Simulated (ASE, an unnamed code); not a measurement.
# Settings and their price: Li(100) slab under a Al skin (120 atoms)

The cell holds 120 atoms: 100 Li and 20 Al. Its edges and angles: a = 17.550 Å, b = 14.040 Å, c = 22.775 Å, α = 90.0°, β = 90.0°, γ = 90.0°. It derives from Li (bcc) and Al. Bcc Li (a = 3.51 Å), (100) slab of 6 repeat layers, 5 x 4 surface cells, 14 Å of vacuum; top layer Al; atoms within 3.16 Å of the bottom held; not relaxed, displaced by a Gaussian of 0.02 Å. Vacuum lies along c.

Geometry: as in the input.

Reference run: Kohn-Sham DFT, PBE, PAW (set soft_2), plane waves (unnamed code), cutoff 420 eV, Γ point, fermi-dirac smearing of 0.1 eV.

```
r.m.s. force component                           : 0.1207 eV/Å
spacing of highest filled and lowest empty level : 0.0644 eV
SCF cycles                                       : 8
time                                             : 42 s on 8 threads of Arm Neoverse V2, shared host
```

**Question.** The same geometry is run again with each of these changes. How far do the results move, and how long does each run take?
- spin polarised
- cutoff 350 eV
- accuracy high

Each row is set against the plane-wave reference (Kohn-Sham DFT, PBE, PAW (set soft_2), plane waves; r.m.s. force component 0.121 eV/Å). Energies are set beside the reference only for runs with its functional, potentials and electron count. Times are for 8 threads of Arm Neoverse V2, shared host. The reference's time includes grids, which some other runs skip.

```tsv
run	Δ force, r.m.s. (meV/Å)	share of r.m.s. force (%)	Δ energy (meV/atom)	cycles	time	host memory (GiB)
reference	-	-	-	8	42 s	5.1
spin polarised §	0.006	0.0054	0	15	78 s	8.3
cutoff 350 eV	0.447	0.371	0.850	8	32 s	4.0
accuracy high	0.001	0.0012	0	8	41 s	5.5
```

§ No starting moments were typed, so this run doesn't test for magnetism.

Accuracy high had no effect here: forces stay within 0.002 meV/Å and the energy within 0.002 meV/atom. The setting cutoff 350 eV changes forces by 0.45 meV/Å r.m.s. The slab bears a dipole and has periodic images along its normal, so a spurious field crosses the vacuum.

[Logs are printed without paths, hosts, clocks, repeated set-up lines and the standing remarks that a program may print on its own settings, such as how far it seeks lower states.]

[Hosts, paths, dates, database ids (printed as entryN), source tags and the programs' standing remarks are cut or masked in the printed files.]
